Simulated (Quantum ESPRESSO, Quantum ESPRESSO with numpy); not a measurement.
# Li3SI (invented, antiperovskite type): band edges, effective masses and transport, part 6 of 6

How do electrons and holes move in Li3SI (invented, antiperovskite type)? Find the band edges, their curvature and the transport coefficients against doping.

Quantum ESPRESSO 7.5; DFT LDA, scalar-relativistic, plane waves, PseudoDojo norm-conserving pseudopotentials.

So far. Step 6 (Bands along a path): The path shows a direct gap of 3.23 eV (valence top at M, conduction bottom at M). Step 7 (Curvature at the band edges): The refined gap is 3.228 eV, within a few meV of the value on the ground-state mesh. Spin–orbit coupling is left out, and with these heavy atoms it can move the edges and change the masses.

## 8. Boltzmann transport at constant relaxation time

Boltzmann transport with one relaxation time: doping only moves the chemical potential, and τ drops out of the Seebeck and Hall coefficients.

This step: DFT LDA, scalar-relativistic, plane waves, PseudoDojo norm-conserving pseudopotentials (Quantum ESPRESSO with numpy post-processing).

This step gave:

```
hole density-of-states mass at 300 K     : 3.07 m_e, all valleys
electron density-of-states mass at 300 K : 0.716 m_e, all valleys; rough where light
gap used                                 : 3.228 eV
```

Rigid bands, constant relaxation time; rows that the mesh does not resolve are left out; x, y and z agree. Transport, by row, the first 40 of 48 rows:

```
T (K)  doping (cm^-3, + holes)  mu - E_VBM (eV)  S x (uV/K)  sigma/tau x (1/(Ω m s))  kappa_e/tau x (W/(m K s))  S² sigma/tau x (W/(m K² s))  R_H, B along z (cm³/C)  Lorenz number (1e-8 V²/K²)  conductivity mass (m_e)  minority/majority carriers  mean S with tau ~ 1/DOS (uV/K)
  300                 -1.00e21            3.663       -25.1                  6.56e19                    4.80e14                      4.12e10                -0.00557                        2.44                    0.429                    3.90e-63                            -8.8
  300                 -3.00e20            3.438       -49.9                  2.30e19                    1.60e14                      5.73e10                 -0.0188                        2.32                    0.368                    7.90e-59                           -28.6
  300                 -1.00e20            3.328       -95.5                  8.20e18                    5.31e13                      7.47e10                 -0.0567                        2.16                    0.344                    1.70e-56                           -61.4
  300                 -3.00e19            3.262        -172                  2.54e18                    1.51e13                      7.51e10                  -0.189                        1.98                    0.333                    7.10e-55                          -129.2
  300                 -1.00e19            3.223      -256.9                  8.55e17                    4.87e12                      5.64e10                  -0.569                         1.9                     0.33                    9.90e-54                            -210
  300                 -3.00e18            3.187        -357                  2.58e17                    1.44e12                      3.28e10                    -1.9                        1.87                    0.328                    1.30e-52                          -308.1
  300                 -1.00e18            3.158      -450.6                  8.60e16                    4.79e11                      1.74e10                   -5.69                        1.86                    0.328                    1.20e-51                          -401.1
  300                 -1.00e17            3.098      -648.5                  8.60e15                    4.78e10                       3.62e9                   -56.9                        1.85                    0.328                    1.20e-49                          -598.7
  300                  1.00e17           0.1863       850.8                  3.52e15                    1.94e10                       2.55e9                      57                        1.84                      0.8                    1.20e-49                           784.8
  300                  1.00e18           0.1267       652.4                  3.52e16                    1.94e11                      1.50e10                     5.7                        1.84                    0.801                    1.20e-51                           586.5
  300                  3.00e18           0.0982       557.9                  1.06e17                    5.83e11                      3.29e10                     1.9                        1.84                    0.801                    1.40e-52                           492.2
  300                  1.00e19           0.0667       454.6                  3.52e17                    1.94e12                      7.27e10                    0.57                        1.84                    0.802                    1.20e-53                           389.6
  300                  3.00e19           0.0372       361.3                  1.05e18                    5.82e12                      1.37e11                   0.189                        1.84                    0.804                    1.30e-54                           298.1
  300                  1.00e20           0.0025       261.6                  3.48e18                    1.94e13                      2.38e11                  0.0564                        1.86                     0.81                    1.00e-55                           203.9
  300                  3.00e20          -0.0358       176.2                  1.02e19                    5.91e13                      3.17e11                  0.0185                        1.93                    0.828                    7.60e-57                           127.2
  300                  1.00e21          -0.0975        98.8                  3.15e19                    2.06e14                      3.08e11                 0.00527                        2.18                    0.894                    2.10e-58                            52.4
  600                 -1.00e21            3.656       -49.1                  6.52e19                    9.20e14                      1.57e11                -0.00555                        2.35                    0.432                    9.40e-32                           -18.6
  600                 -3.00e20            3.426       -95.4                  2.25e19                    2.91e14                      2.05e11                 -0.0188                        2.15                    0.376                    2.70e-29                           -57.9
  600                 -1.00e20            3.306      -163.1                  7.93e18                    9.43e13                      2.11e11                 -0.0567                        1.98                    0.355                    8.20e-28                          -117.3
  600                 -3.00e19            3.218      -255.1                  2.43e18                    2.75e13                      1.58e11                  -0.189                        1.88                    0.347                    1.50e-26                          -204.6
  600                 -1.00e19            3.154        -346                  8.17e17                    9.08e12                      9.78e10                  -0.568                        1.85                    0.345                    1.60e-25                          -293.9
  600                 -3.00e18            3.089      -448.4                  2.46e17                    2.71e12                      4.94e10                   -1.89                        1.84                    0.344                    1.80e-24                          -395.6
  600                 -1.00e18            3.031      -542.7                  8.20e16                    9.03e11                      2.41e10                   -5.69                        1.84                    0.344                    1.70e-23                          -489.7
  600                 -1.00e17            2.912        -741                  8.20e15                    9.02e10                       4.50e9                   -56.9                        1.83                    0.344                    1.70e-21                          -687.9
  600                  1.00e17           0.4384       953.6                  3.03e15                    3.40e10                       2.75e9                    52.1                        1.87                    0.931                    1.70e-21                           881.6
  600                  1.00e18           0.3193       755.2                  3.03e16                    3.40e11                      1.73e10                    5.21                        1.87                    0.931                    1.70e-23                           683.2
  600                  3.00e18           0.2625       660.6                  9.08e16                    1.02e12                      3.96e10                    1.74                        1.87                    0.932                    1.90e-24                           588.6
  600                  1.00e19              0.2         557                  3.02e17                    3.40e12                      9.38e10                   0.521                        1.87                    0.932                    1.70e-25                             485
  600                  3.00e19           0.1426       462.8                  9.05e17                    1.02e13                      1.94e11                   0.173                        1.88                    0.934                    1.80e-26                             391
  600                  1.00e20           0.0783       360.6                  3.00e18                    3.40e13                      3.90e11                  0.0516                        1.89                     0.94                    1.60e-27                           289.1
  600                  3.00e20           0.0158       270.3                  8.83e18                    1.02e14                      6.45e11                  0.0169                        1.92                    0.958                    1.60e-28                           199.3
  600                  1.00e21          -0.0646       180.8                  2.77e19                    3.32e14                      9.05e11                 0.00472                           2                     1.02                    1.00e-29                           108.8
  900                 -1.00e21            3.644       -73.5                  6.41e19                    1.31e15                      3.46e11                -0.00556                        2.27                     0.44                    4.20e-21                           -30.6
  900                 -3.00e20            3.405      -133.9                  2.18e19                    4.03e14                      3.91e11                 -0.0189                        2.05                    0.388                    3.00e-19                           -86.1
  900                 -1.00e20            3.268      -211.1                  7.62e18                    1.32e14                      3.40e11                 -0.0568                        1.92                     0.37                    5.40e-18                          -158.8
  900                 -3.00e19            3.155      -307.9                  2.33e18                    3.90e13                      2.21e11                  -0.189                        1.86                    0.363                    7.70e-17                          -253.1
  900                 -1.00e19            3.064      -400.5                  7.80e17                    1.29e13                      1.25e11                  -0.569                        1.84                    0.361                    7.50e-16                          -344.8
  900                 -3.00e18            2.968      -503.5                  2.34e17                    3.88e12                      5.95e10                    -1.9                        1.84                     0.36                    8.50e-15                          -447.5
  900                 -1.00e18            2.882      -597.9                  7.82e16                    1.29e12                      2.80e10                   -5.69                        1.83                     0.36                    7.70e-14                          -541.9
  900                 -1.00e17            2.704      -796.2                  7.82e15                    1.29e11                       4.96e9                   -56.9                        1.83                     0.36                    7.80e-12                          -740.2
```

Mean of the diagonal. Table of Seebeck coefficient by p-type doping:

```csv
p-type doping (cm^-3),300 K (μV/K),600 K (μV/K),900 K (μV/K)
1.0e17,851,954,1017
1.0e18,652,755,819
3.0e18,558,661,724
1.0e19,455,557,620
3.0e19,361,463,526
1.0e20,262,361,423
3.0e20,176,270,331
1.0e21,98.8,181,234
```

The density of states has structure finer than the step of the table below, so its rows give means over 0.2 eV, whole bins alone (the curve runs from -1.5 to 4.7 eV). Peaks (eV: height): -1.38: 7.18, -1.06: 4.78, -0.30: 7.74.

Density of states against energy, zero at the valence-band maximum; means over each step:

energy (eV), density of states (states/eV/cell) and a bar:
```
     -1.4       5.19 ###########################
     -1.2       3.99 #####################
     -1.0       3.72 ###################
     -0.8       3.52 ##################
     -0.6       4.44 #######################
     -0.4       5.82 ##############################
     -0.2       3.98 #####################
      0.0       0.45 ##
      0.2       0.00 
      0.4       0.00 
      0.6       0.00 
      0.8       0.00 
      1.0       0.00 
      1.2       0.00 
      1.4       0.00 
      1.6       0.00 
      1.8       0.00 
      2.0       0.00 
      2.2       0.00 
      2.4       0.00 
      2.6       0.00 
      2.8       0.00 
      3.0       0.00 
      3.2       0.03 
      3.4       0.19 #
      3.6       0.34 ##
      3.8       0.52 ###
      4.0       0.78 ####
      4.2       1.11 ######
      4.4       1.82 #########
      4.6       2.74 ##############
```

Settings: bands on 12×12×12 points, 599 star functions (5 a point), sums on 77×77×77; no shift of the gap.

The thermal density-of-states mass of electrons, 0.72 mₑ, agrees with 0.70 mₑ from the curvature and the valley count.

## 9. Outcome

| Quantity | Value |
| --- | --- |
| gap | 3.228 eV, direct |
| valence-band maximum | M |
| conduction-band minimum | M |
| electron masses (mₑ) | 0.195, 0.442, 0.442 |
| electron valleys | 3 |
| hole valleys | 3 |
| hole masses along [100], from the top branch down (mₑ) | 0.57, 0.57 |
| hole masses along [111], from the top branch down (mₑ) | 1.28, 0.425 |
| Seebeck coefficient at 300 K, n-type 1e19 cm⁻³ (x, y, z) | -257, -257, -257 µV/K |
| Seebeck coefficient at 300 K, p-type 1e19 cm⁻³ (x, y, z) | 455, 455, 455 µV/K |

In words: Li3SI (invented, antiperovskite type) has a direct gap of 3.23 eV at this level, from M to M, with conductivity masses of 0.31 mₑ (from the curvature) for electrons and 0.80 mₑ (thermal average) for holes. The conduction valley is anisotropic: its heaviest mass is 2.3 times its lightest. The valence top is 2-fold degenerate, so holes have several branches whose masses depend on direction. At 1e20 cm⁻³ and 300 K the power factor over τ is larger for holes, by a factor of 3.2; equal relaxation times are assumed, which favours heavy bands. Between 1e17 and 1e18 cm⁻³ the Seebeck coefficient of holes falls by 198 µV/K, the (k/e) ln 10 = 198 µV/K a decade of a non-degenerate gas. Holes in wide-gap halides tend to trap themselves and hop, and such crystals are hard to dope, so the p-type rows are formal. Semilocal functionals usually give gaps that are too small, and light masses that are too light along with them. Spin–orbit coupling is left out, which can shift and split bands of the heavier elements. The structure was built on a prototype and is not known to exist; its stability against other structures was not tested. A zone-centre mode is imaginary: this structure is unstable and would distort.

Measured cost of this study's runs, whether or not they are used above (Quantum ESPRESSO's pw.x, LDA, Li3SI, 5 atoms, cutoff 74 Ry), all on 4 MPI ranks of Arm Neoverse V2, shared host:

| run | k-mesh | dense mesh | runs | wall time |
| --- | --- | --- | --- | --- |
| SCF | 4×4×4 | – | 2 | 4.9 to 6.6 s each |
| cell relaxation | 4×4×4 | – | 1 | 58 s |
| states at fixed density | 12×12×12 | 12×12×12 | 1 | 27 s |
| bands at fixed density | – | – | 2 | 17 to 54 s each |

Each time is that of one step. Some steps read the files of earlier runs, which need not all be listed here.

[Launcher and loader lines and one remark on files are left out of these logs.]

[Logs are printed without paths, hosts, clocks, repeated set-up lines and the standing remarks that a program may print on its own settings, such as how far it seeks lower states.]

[Hosts, paths, dates, database ids (printed as entryN), source tags and the programs' standing remarks are cut or masked in the printed files.]
